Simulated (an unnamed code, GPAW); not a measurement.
**Work function of C/Cu(111) at several levels**

Wanted: work functions and dipole of C/Cu(111), with the cost of each level.

Main program and level: GPAW 26.7.0 and the unnamed code; unnamed-code plane waves; slab in vacuum with a dipole correction, relaxation; PAW set soft_1, in the first sound run; inputs show where later runs differ.

## (1) Set-up

The cell holds 18 atoms: 16 Cu and 2 C. Its edges and angles: a = 5.105 Å, b = 5.105 Å, c = 25.720 Å, α = 90.0°, β = 90.0°, γ = 60.0°. Vacuum lies along c.

## (2) Relaxing the atoms

Forces are removed first; all later runs use this geometry. The lowest 8 atoms are held at bulk positions and keep their forces.

Input file input.yaml:

```yaml
crystal:
  lattice:
    - [5.1053109602, 0.0, 0.0]
    - [2.5526554801, 4.4213289857, 0.0]
    - [0.0, 0.0, 25.7204851884]
  atoms:
    - { symbol: Cu, position: [0.0, 0.0, 0.3499156386] }
    - { symbol: Cu, position: [0.1666666666, 0.1666666666, 0.4309496649] }
    - { symbol: Cu, position: [0.3333333334, 0.3333333334, 0.5119836911] }
    - { symbol: Cu, position: [0.0, 0.0, 0.5930177173] }
    - { symbol: Cu, position: [0.0, 0.5, 0.3499156386] }
    - { symbol: Cu, position: [0.1666666666, 0.6666666667, 0.4309496649] }
    - { symbol: Cu, position: [0.3333333334, 0.8333333334, 0.5119836911] }
    - { symbol: Cu, position: [0.0, 0.5, 0.5930177173] }
    - { symbol: Cu, position: [0.5, 0.0, 0.3499156386] }
    - { symbol: Cu, position: [0.6666666666, 0.1666666666, 0.4309496649] }
    - { symbol: Cu, position: [0.8333333334, 0.3333333334, 0.5119836911] }
    - { symbol: Cu, position: [0.5, 0.0, 0.5930177173] }
    - { symbol: Cu, position: [0.5, 0.5, 0.3499156386] }
    - { symbol: Cu, position: [0.6666666666, 0.6666666667, 0.4309496649] }
    - { symbol: Cu, position: [0.8333333333, 0.8333333334, 0.5119836911] }
    - { symbol: Cu, position: [0.5, 0.5, 0.5930177173] }
    - { symbol: C, position: [0.1666666667, 0.1666666667, 0.6500843614] }
    - { symbol: C, position: [0.6666666667, 0.1666666667, 0.6500843614] }
kpoints:
  mp_grid: { grid: [7, 7, 1] }
hamiltonian:
  xc: pbe
  pseudopotentials: { kind: paw, paw: { folder: soft_1 } }
scf:
  occupations: { method: fermi_dirac, width: 0.1 }
efield:
  axis: 3
  dipole_correction: true
  ramp_width: 0.05
relax:
  f_tol: 0.02
  max_steps: 60
  constraints: [{ sites: [0, 1, 4, 5, 8, 9, 12, 13] }]
output:
  write_potential: true
  write_density: true
  volumetric_format: npy
```

The run is started by

```bash
> dft run input.yaml --threads 4 --pin off --max-ram 8192MiB --backend cpu --events-out ev --progress --plain --runs-dir out
```

Numbers of over 12 decimals in the logs are rounded to 6 here.

Log:

```text
Engine: dft, aarch64-unknown-linux-gnu
Pseudopotentials: kind: paw
Pseudopotential: Cu, paw, valence charge 19, recommended cutoff 420 eV (normal), soft_1/Cu.paw
Pseudopotential: C, paw, valence charge 4, recommended cutoff 420 eV (normal), soft_1/C.paw
Functional definition: PBE
  parameter kappa = 0.804
  parameter beta = 0.066725
  exchange = pbe_x(kappa = kappa, mu = beta*pi^2/3)
  correlation = pbe_c(beta = beta)
Crystal: 18 atoms, lattice volume = 580.569 Å³
Basis set: ecut = 420 eV, 11383 PW (Γ), exchange–correlation on 72×72×360 points (8 copies of the dense FFT grid, shifted against one another)
Bands: 188, of which v1, the nominal top of the filled ones, is band 156 counted from 1 (155 counted from 0)
Symmetry: 4 space group operations
Space group: Pm (ITA 6), of the structure as read, at distance tolerance 8.3e-5 Å
k-points: 16 of 49 (time reversal used)
Non-local potential: Cu, projectors of the file, l = 0: 3, l = 1: 2, l = 2: 3, l = 3: 1
Non-local potential: C, projectors of the file, l = 0: 2, l = 1: 2, l = 2: 1
PAW form: soft (Blöchl's): semilocal exchange-correlation on the pseudo side does not see the compensation charge
PAW one-centre angular grid: Cu, 590 points (default); XC on 64 Gauss nodes
PAW one-centre angular grid: C, 110 points (default); XC on 64 Gauss nodes
Initial density: superposition of atomic densities (neutral atoms: chi_scale 0, normalization atom)
Initial wavefunctions: pseudopotential atomic-orbital guess
Functional: x = pbe(κ = 0.804, μ = 0.219515), c = pbe(β = 0.066725)
SCF iter   1: F=—  HF=-106513.741845 eV  |F-HF|=—  |Δ(HF+E_count)|=         —  Δρ=1.87e-1  dr2=1.98e2  ethr=3.10e-3  p=-0.000 e·Å  D=-2.20e-6 V/Å  ΔV_dip=0.00 eV  dr2_dipole=2.21e1  V_vac-E_F(+/−)=4.60/4.60 eV  ⟨swp⟩=7.4  Hψ=12573  notcnv=0  defer=172
efield: sawtooth ramp at fractional position 0.9750 (placed from the atoms, in the widest stretch of the axis that holds none; the zero of the levels goes with the place), width 0.0500; the density the first Hamiltonian is built on has a dipole p = -0.000 e·Å; the dipole correction subtracts the counter field D = -2.20e-6 V/Å, which shifts the + side's vacuum level by +0.00 eV against the − side's; the planar-averaged density in the ramp window peaks in size at 6.8e-5 e/Å³
preconditioner: auto → LDOS  [metal: Δε(μ)=0.016 eV  Ē_g=7.397 eV  σ=0.100 eV  W_gap=0.04  n_scr=122 (ndim 8)  ℏωp=20.9 eV  f_vac=0.605  D(μ)=13.03/eV (n_scr^D=82)  β→1.0]
SCF iter   2: F=—  HF=-106583.654722 eV  |F-HF|=—  |Δ(HF+E_count)|=    6.99e1  Δρ=2.83e-1  dr2=4.02e2  ethr=3.10e-3  p=-0.080 e·Å  D=-2.48e-2 V/Å  ΔV_dip=0.64 eV  dr2_dipole=3.95e1  V_vac-E_F(+/−)=4.55/3.92 eV  ⟨swp⟩=4.0  Hψ=9769  notcnv=0  defer=253  recentre
SCF iter   3: F=—  HF=-106494.769764 eV  |F-HF|=—  |Δ(HF+E_count)|=    8.89e1  Δρ=4.56e-2  dr2=8.56e0  ethr=3.10e-3  p=-0.205 e·Å  D=-6.40e-2 V/Å  ΔV_dip=1.65 eV  dr2_dipole=9.78e-2  V_vac-E_F(+/−)=6.75/5.10 eV  ⟨swp⟩=4.0  Hψ=7933  notcnv=0  defer=328
SCF iter   4: F=—  HF=-106493.924255 eV  |F-HF|=—  |Δ(HF+E_count)|=   8.46e-1  Δρ=2.80e-2  dr2=2.72e0  ethr=2.74e-3  p=-0.237 e·Å  D=-7.38e-2 V/Å  ΔV_dip=1.90 eV  dr2_dipole=7.27e-3  V_vac-E_F(+/−)=6.61/4.71 eV  ⟨swp⟩=2.8  Hψ=5091  notcnv=0  defer=287
SCF iter   5: F=—  HF=-106493.427472 eV  |F-HF|=—  |Δ(HF+E_count)|=   4.97e-1  Δρ=6.37e-3  dr2=3.73e-1  ethr=8.72e-4  p=-0.226 e·Å  D=-7.03e-2 V/Å  ΔV_dip=1.81 eV  dr2_dipole=1.09e-1  V_vac-E_F(+/−)=6.70/4.89 eV  ⟨swp⟩=2.1  Hψ=5072  notcnv=0  defer=280
SCF iter   6: F=—  HF=-106493.423920 eV  |F-HF|=—  |Δ(HF+E_count)|=   3.55e-3  Δρ=2.58e-3  dr2=5.10e-2  ethr=1.19e-4  p=-0.216 e·Å  D=-6.74e-2 V/Å  ΔV_dip=1.73 eV  dr2_dipole=3.18e-3  V_vac-E_F(+/−)=6.59/4.85 eV  ⟨swp⟩=2.0  Hψ=4292  notcnv=0  defer=280
SCF iter   7: F=—  HF=-106493.429438 eV  |F-HF|=—  |Δ(HF+E_count)|=   5.52e-3  Δρ=1.85e-3  dr2=1.83e-2  ethr=1.64e-5  p=-0.211 e·Å  D=-6.56e-2 V/Å  ΔV_dip=1.69 eV  dr2_dipole=2.46e-7  V_vac-E_F(+/−)=6.55/4.86 eV  ⟨swp⟩=2.0  Hψ=4343  notcnv=0  defer=280
SCF iter   8: F=—  HF=-106493.430345 eV  |F-HF|=—  |Δ(HF+E_count)|=   9.07e-4  Δρ=8.13e-4  dr2=2.07e-3  ethr=5.85e-6  p=-0.212 e·Å  D=-6.59e-2 V/Å  ΔV_dip=1.70 eV  dr2_dipole=2.00e-5  V_vac-E_F(+/−)=6.55/4.85 eV  ⟨swp⟩=2.0  Hψ=4214  notcnv=0  defer=280
SCF iter   9: F=—  HF=-106493.430653 eV  |F-HF|=—  |Δ(HF+E_count)|=   3.08e-4  Δρ=3.04e-4  dr2=4.03e-4  ethr=6.63e-7  p=-0.211 e·Å  D=-6.57e-2 V/Å  ΔV_dip=1.69 eV  dr2_dipole=2.37e-5  V_vac-E_F(+/−)=6.54/4.85 eV  ⟨swp⟩=3.9  Hψ=6897  notcnv=0  defer=280
SCF iter  10: F=—  HF=-106493.430795 eV  |F-HF|=—  |Δ(HF+E_count)|=   1.42e-4  Δρ=1.11e-4  dr2=7.46e-5  ethr=1.29e-7  p=-0.211 e·Å  D=-6.56e-2 V/Å  ΔV_dip=1.69 eV  dr2_dipole=9.44e-6  V_vac-E_F(+/−)=6.54/4.85 eV  ⟨swp⟩=2.0  Hψ=4041  notcnv=0  defer=280
SCF iter  11: F=—  HF=-106493.430879 eV  |F-HF|=—  |Δ(HF+E_count)|=   8.39e-5  Δρ=8.00e-5  dr2=4.44e-5  ethr=2.39e-8  p=-0.211 e·Å  D=-6.56e-2 V/Å  ΔV_dip=1.69 eV  dr2_dipole=7.24e-6  V_vac-E_F(+/−)=6.53/4.84 eV  ⟨swp⟩=2.1  Hψ=4232  notcnv=0  defer=280
SCF iter  12: F=—  HF=-106493.430886 eV  |F-HF|=—  |Δ(HF+E_count)|=   7.20e-6  Δρ=6.81e-5  dr2=1.68e-5  ethr=1.42e-8  p=-0.210 e·Å  D=-6.56e-2 V/Å  ΔV_dip=1.69 eV  dr2_dipole=1.16e-7  V_vac-E_F(+/−)=6.53/4.84 eV  ⟨swp⟩=2.0  Hψ=4128  notcnv=0  defer=280
SCF iter  13: F=-106493.430885 eV  HF=-106493.430882 eV  |F-HF|=3.10e-6  |Δ(HF+E_count)|=   3.78e-6  Δρ=9.48e-6  dr2=7.27e-7  ethr=3.21e-9  p=-0.210 e·Å  D=-6.56e-2 V/Å  ΔV_dip=1.69 eV  dr2_dipole=1.05e-8  V_vac-E_F(+/−)=6.53/4.84 eV  ⟨swp⟩=11.8  Hψ=27425  notcnv=0
SCF 1 converged in 13 iterations: F = -106493.430885 eV  dr2 = 7.27e-7
  greatest PAW one-centre occupation: 1.000 electrons in one spin orbital (limit 2), on the Cu atom at site 12 (counted from 0), in its partial waves of l = 0
relax step   1: F+E_penalty+E_count = -106493.43088540 eV  Δ(F+E_penalty+E_count) = +0.000e0 eV  max|allowed force component| = 1.754e0 eV/Å  Δτ_max = 0.0000 Å  (13 SCF iters, dr2 threshold 1.00e-5 eV, accepted)
Initial density: handed on by an earlier stage of this run
Initial wavefunctions: those handed on with the density
iter 1 solved again at ethr=1.05e-4 eV; its pass at ethr=3.10e-3 eV (dr2=3.27e-1 eV) is discarded
SCF iter   1: F=—  HF=-106493.718782 eV  |F-HF|=—  |Δ(HF+E_count)|=         —  Δρ=4.93e-3  dr2=3.36e-1  ethr=1.05e-4  p=-0.210 e·Å  D=-6.56e-2 V/Å  ΔV_dip=1.69 eV  dr2_dipole=7.38e-2  V_vac-E_F(+/−)=6.55/4.86 eV  ⟨swp⟩=1.9  Hψ=8610  notcnv=0  defer=292
[...]
SCF iter   1: F=—  HF=-106494.086522 eV  |F-HF|=—  |Δ(HF+E_count)|=         —  Δρ=5.08e-4  dr2=8.47e-4  ethr=3.24e-6  p=-0.169 e·Å  D=-5.26e-2 V/Å  ΔV_dip=1.35 eV  dr2_dipole=2.66e-5  V_vac-E_F(+/−)=6.21/4.86 eV  ⟨swp⟩=2.2  Hψ=5269  notcnv=0  defer=298
efield: sawtooth ramp at fractional position 0.9750 (handed on by an earlier solve), width 0.0500; the density the first Hamiltonian is built on has a dipole p = -0.169 e·Å; the dipole correction subtracts the counter field D = -5.26e-2 V/Å, which shifts the + side's vacuum level by +1.35 eV against the − side's; the planar-averaged density in the ramp window peaks in size at 6.7e-5 e/Å³
preconditioner: auto → LDOS  [metal: Δε(μ)=0.023 eV  Ē_g=8.547 eV  σ=0.100 eV  W_gap=0.06  n_scr=122 (ndim 8)  ℏωp=20.9 eV  f_vac=0.613  D(μ)=8.91/eV (n_scr^D=54)  β→1.0]
SCF iter   2: F=—  HF=-106494.086336 eV  |F-HF|=—  |Δ(HF+E_count)|=   1.86e-4  Δρ=3.73e-4  dr2=5.04e-4  ethr=2.71e-7  p=-0.169 e·Å  D=-5.27e-2 V/Å  ΔV_dip=1.36 eV  dr2_dipole=5.94e-6  V_vac-E_F(+/−)=6.22/4.86 eV  ⟨swp⟩=3.0  Hψ=6277  notcnv=0  defer=298
SCF iter   3: F=—  HF=-106494.086290 eV  |F-HF|=—  |Δ(HF+E_count)|=   4.59e-5  Δρ=2.25e-4  dr2=1.77e-4  ethr=1.61e-7  p=-0.169 e·Å  D=-5.27e-2 V/Å  ΔV_dip=1.36 eV  dr2_dipole=9.69e-8  V_vac-E_F(+/−)=6.22/4.86 eV  ⟨swp⟩=2.6  Hψ=5246  notcnv=0  defer=298
SCF iter   4: F=—  HF=-106494.086278 eV  |F-HF|=—  |Δ(HF+E_count)|=   1.22e-5  Δρ=6.30e-5  dr2=1.59e-5  ethr=5.66e-8  p=-0.169 e·Å  D=-5.27e-2 V/Å  ΔV_dip=1.36 eV  dr2_dipole=6.57e-8  V_vac-E_F(+/−)=6.22/4.86 eV  ⟨swp⟩=2.0  Hψ=4182  notcnv=0  defer=298
SCF iter   5: F=—  HF=-106494.086098 eV  |F-HF|=—  |Δ(HF+E_count)|=   1.80e-4  Δρ=3.08e-5  dr2=3.58e-6  ethr=5.11e-9  p=-0.169 e·Å  D=-5.27e-2 V/Å  ΔV_dip=1.36 eV  dr2_dipole=4.75e-8  V_vac-E_F(+/−)=6.22/4.86 eV  ⟨swp⟩=2.0  Hψ=4877  notcnv=0  defer=298
SCF iter   6: F=—  HF=-106494.086098 eV  |F-HF|=—  |Δ(HF+E_count)|=   2.98e-7  Δρ=7.68e-6  dr2=3.48e-7  ethr=1.15e-9  p=-0.169 e·Å  D=-5.27e-2 V/Å  ΔV_dip=1.36 eV  dr2_dipole=1.29e-8  V_vac-E_F(+/−)=6.22/4.86 eV  ⟨swp⟩=2.2  Hψ=4301  notcnv=0  defer=298
SCF iter   7: F=—  HF=-106494.086099 eV  |F-HF|=—  |Δ(HF+E_count)|=   5.96e-7  Δρ=4.58e-6  dr2=1.10e-7  ethr=3.21e-11  p=-0.169 e·Å  D=-5.27e-2 V/Å  ΔV_dip=1.36 eV  dr2_dipole=9.11e-9  V_vac-E_F(+/−)=6.22/4.86 eV  ⟨swp⟩=10.0  Hψ=21589  notcnv=0
SCF iter   8: F=-106494.086099 eV  HF=-106494.086099 eV  |F-HF|=4.93e-9  |Δ(HF+E_count)|=   1.52e-7  Δρ=2.93e-6  dr2=4.63e-8  ethr=3.21e-11  p=-0.169 e·Å  D=-5.27e-2 V/Å  ΔV_dip=1.36 eV  dr2_dipole=2.57e-9  V_vac-E_F(+/−)=6.22/4.86 eV  ⟨swp⟩=9.0  Hψ=19068  notcnv=0
SCF 6 converged in 8 iterations: F = -106494.086099 eV  dr2 = 4.63e-8
relax step   6: F+E_penalty+E_count = -106494.08609881 eV  Δ(F+E_penalty+E_count) = -1.735e-4 eV  max|allowed force component| = 1.673e-3 eV/Å  Δτ_max = 0.0046 Å  (8 SCF iters, accepted)
NSCF: frozen V_eff on 16 k-points
the band table was solved once a step of the walk had ended and its energy, with any forces and stress, was formed, with the checks that follow a solve (14418 applications of the Hamiltonian). They found nothing against the state; the energy, forces and stress were not computed again (output.eigenvalues in the input reference)
WARN: The output density's exchange-correlation potential varies sharply where the density is thin. Do not read a vacuum level from v_tot or v_xc, or from such a field of the output density. On a cell that repeats whose density bears no net charge and no dipole along the vacuum's axis use v_es (v_loc + v_h of the components); under efield.dipole_correction with no amplitude use v_es + v_field, which holds any externa [...]
SCF converged after 8 iterations
Free energy (F): -106494.086099 eV
Harris-Foulkes:  -106494.086099 eV  (|F-HF|=4.93e-9)
Internal energy: -106493.801964 eV  (E = F + TS)
E sigma→0 (E₀):  -106493.944031 eV
Entropy (-TS):   -0.284135 eV (-15.785 meV/atom)
Fermi energy:    1.981195 eV
Dipole field:    D = -0.052692 V/Å  (p = -0.169060 e·Å, saw-weighted, corrected)
Work function:   Φ+ = 6.2169 eV   Φ− = 4.8616 eV
Levels:          The Fermi level and band energies are counted from a zero that moves with the ramp; work functions are not
--- Per-component energies (eV) ---
  E_band       = -10305.733455
  E_kinetic    = 4342.001857
  E_local      = -827799.867202  (includes V_loc(G=0)·N_el)
  E_nonlocal   = 14281.060000
  E_hartree    = 406138.860121
  E_xc         = -1189.899773
  E_vxc        = -1530.155069  (∫ρ·V_xc dr)
  E_paw        = -29232.594676  (= ΣΔE_a)
  E_vpaw       = -11866.493392  (= ΣTr[D̂ρ^β])
  E_aug_tail   = 0.015397  (compensation charges beyond the density's cutoff)
  E_efield     = 0.004454  (sawtooth field / dipole correction)
  E_vefield    = -9.969514  (∫n·V_field dr)
  E_ewald      = 326966.617858
  E_smearing   = -0.284135  (= −TS)
  E_closure    = -0.000000  (closes the sum)
  Σ components = -106494.086099   (vs F -106494.086099, Δ=0.00e0)
--- Forces (eV/Å), atoms counted from 1 ---
  atom   1  Cu     0.00000000    -0.00543332    -0.00359143
  atom   2  Cu     0.00000000     0.00686274     0.00497161
  atom   3  Cu    -0.00000000    -0.00154076     0.00056299
  atom   4  Cu     0.00000000     0.00074055     0.00167303
  atom   5  Cu     0.00000000     0.00299856    -0.01824981
  atom   6  Cu     0.00000000    -0.00390204     0.01618595
  atom   7  Cu     0.00000000    -0.00132978     0.00143027
  atom   8  Cu     0.00000000     0.00068787    -0.00131669
  atom   9  Cu     0.00000000    -0.00543332    -0.00359143
  atom  10  Cu     0.00000000     0.00686274     0.00497161
  atom  11  Cu    -0.00000000    -0.00154076     0.00056299
  atom  12  Cu     0.00000000     0.00074055     0.00167303
  atom  13  Cu     0.00000000     0.00299856    -0.01824981
  atom  14  Cu     0.00000000    -0.00390204     0.01618595
  atom  15  Cu     0.00000000    -0.00132978     0.00143027
  atom  16  Cu     0.00000000     0.00068787    -0.00131669
  atom  17  C      0.00000000     0.00092865    -0.00167189
  atom  18  C      0.00000000     0.00092865    -0.00167189
  max |Σ_I F_I| component: 2.49e-5 eV/Å
--- Band table (eV; the first three rows and the last of 16) ---
  k-point 0: bands = [... 152 lower, 1.2823, 1.7725, 1.8205, 2.0740, 2.0810, 2.7460, 2.7704, 2.8474, ... 28 higher]
  k-point 1: bands = [... 152 lower, 1.4022, 1.4419, 1.7550, 1.8303, 2.0430, 2.3617, 2.6072, 2.7495, ... 28 higher]
  k-point 2: bands = [... 152 lower, 0.8442, 1.5751, 1.8382, 1.8508, 2.0616, 2.5429, 2.6235, 2.8622, ... 28 higher]
  k-point 15: bands = [... 152 lower, 0.8110, 1.1663, 1.5612, 2.0173, 2.2775, 2.3020, 3.0361, 3.3752, ... 28 higher]
--- Relaxed structure (6 steps of the walk, 6 accepted, 0 SCFs on fresh bases) ---
  F+E_penalty+E_count = -106494.08609881 eV   max|allowed force component| = 1.673e-3 eV/Å
  atoms:
    - { symbol: Cu, position: [-2.6984587403186118e-18, 0.0, 0.349916] }
    - { symbol: Cu, position: [0.166667, 0.1666666666, 0.4309496649] }
    - { symbol: Cu, position: [0.332769, 0.334462, 0.512212] }
    - { symbol: Cu, position: [0.00829529, -0.016591, 0.596551] }
    - { symbol: Cu, position: [0.0, 0.5, 0.349916] }
    - { symbol: Cu, position: [0.166667, 0.6666666667, 0.4309496649] }
    - { symbol: Cu, position: [0.332720, 0.834560, 0.512139] }
    - { symbol: Cu, position: [-0.00302525, 0.506051, 0.594138] }
    - { symbol: Cu, position: [0.5, 0.0, 0.349916] }
    - { symbol: Cu, position: [0.666667, 0.1666666666, 0.4309496649] }
    - { symbol: Cu, position: [0.832769, 0.334462, 0.512212] }
    - { symbol: Cu, position: [0.508295, -0.016591, 0.596551] }
    - { symbol: Cu, position: [0.5, 0.5, 0.349916] }
    - { symbol: Cu, position: [0.666667, 0.6666666667, 0.4309496649] }
    - { symbol: Cu, position: [0.832720, 0.834560, 0.512139] }
    - { symbol: Cu, position: [0.496975, 0.506051, 0.594138] }
    - { symbol: C, position: [0.158532, 0.182936, 0.640006] }
    - { symbol: C, position: [0.658532, 0.182936, 0.640006] }
```

The job ended after 7.8 min (4 threads of Arm Neoverse V1, shared host; peak memory 2.8 GiB).

Step by step:

```csv
step,energy less that of the first step (eV),largest force component (eV/Å)
1,0.0000,1.7544
2,-0.2625,1.4505
3,-0.5971,0.8443
4,-0.6453,0.2807
5,-0.6550,0.0291
6,-0.6552,0.0017
```

The run keeps the 4 symmetry operations that it works with, so distortions that break them were not tested.

The atoms that moved most (Å):

```csv
atom,dx,dy,dz,length
C18,0.000,0.072,-0.259,0.269
C17,0.000,0.072,-0.259,0.269
Cu4,0.000,-0.073,0.091,0.117
Cu12,0.000,-0.073,0.091,0.117
Cu16,0.000,0.027,0.029,0.039
Cu8,0.000,0.027,0.029,0.039
Cu3,0.000,0.005,0.006,0.008
Cu11,0.000,0.005,0.006,0.008
```

Final coordinates:

```
Cu C
1.0
     5.10531    0.00000    0.00000
     2.55266    4.42133    0.00000
     0.00000    0.00000   25.72049
Cu C
16 2
Direct
  0.00000 0.00000 0.34992
  0.16667 0.16667 0.43095
  0.33277 0.33446 0.51221
  0.00830 0.98341 0.59655
  0.00000 0.50000 0.34992
  0.16667 0.66667 0.43095
  0.33272 0.83456 0.51214
  0.99697 0.50605 0.59414
  0.50000 0.00000 0.34992
  0.66667 0.16667 0.43095
  0.83277 0.33446 0.51221
  0.50830 0.98341 0.59655
  0.50000 0.50000 0.34992
  0.66667 0.66667 0.43095
  0.83272 0.83456 0.51214
  0.49697 0.50605 0.59414
  0.15853 0.18294 0.64001
  0.65853 0.18294 0.64001
```

This step gave:

```
free energy             : -106494.0861 eV
smearing term TS        : 0.2841 eV
symmetry operations     : 4
upper work function     : 6.217 eV
lower work function     : 4.862 eV
dipole along the normal : -0.1691 e·Å
dipole field            : -0.05269 V/Å
vacuum level above      : 8.198 eV
vacuum level below      : 6.843 eV
```

The electrostatic potential energy of an electron (with the applied field's), less the Fermi level, planar mean oscillates, so the rows of the table below give means over windows of 1 Å about each position, cut where the curve ends. Its maxima inside the range that stand out by 2 % of the span (Å: eV): 10.0: -0.0153, 12.1: 0.0320, 14.3: 0.0444. Its minima: 9.0: -19.9, 11.1: -19.9, 13.1: -20.0, 15.3: -20.6.

Table of electrostatic potential energy of an electron (with the applied field's), less the Fermi level, planar mean by z; means over each step:

z (Å), electrostatic potential energy of an electron (with the applied field's), less the Fermi level, planar mean (eV) and a bar from the least value:
```
        0        5.3 #############################
        1        4.9 ############################
        2        4.9 ############################
        3        4.9 ############################
        4        4.9 ############################
        5        4.9 ############################
        6        4.8 ############################
        7        4.5 ############################
        8       -0.2 #####################
        9      -16.0 
       10       -3.3 #################
       11      -16.1 
       12       -3.7 #################
       13      -15.3 #
       14       -4.5 ################
       15      -14.0 ###
       16       -9.4 #########
       17        1.7 ########################
       18        6.0 ##############################
       19        6.2 ##############################
       20        6.2 ##############################
       21        6.2 ##############################
       22        6.2 ##############################
       23        6.2 ##############################
       24        6.2 ##############################
       25        6.1 ##############################
```

The valence density, planar mean oscillates, so the rows of the table below give means over windows of 2.14 Å about each position, cut where the curve ends. Its maxima inside the range that stand out by 2 % of the span (Å: e/Å³): 9.0: 4.89, 11.1: 4.73, 13.1: 4.86, 15.3: 4.83. Its minima: 10.0: 0.245, 12.1: 0.245, 14.3: 0.232.

Valence density, planar mean against z; means over each step:

```csv
z (Å),"valence density, planar mean (e/Å³)"
5.35,3.8e-4
7.49,0.139
9.63,1.61
11.77,1.62
13.91,1.58
16.05,1.49
18.19,0.0208
20.33,2.5e-5
```

The relaxation lowered the energy of the cell by 0.655 eV.

(Continued in part 2 of 3.)

[Logs are printed without paths, hosts, clocks, repeated set-up lines and the standing remarks that a program may print on its own settings, such as how far it seeks lower states.]

[Hosts, paths, dates, database ids (printed as entryN), source tags and the programs' standing remarks are cut or masked in the printed files.]
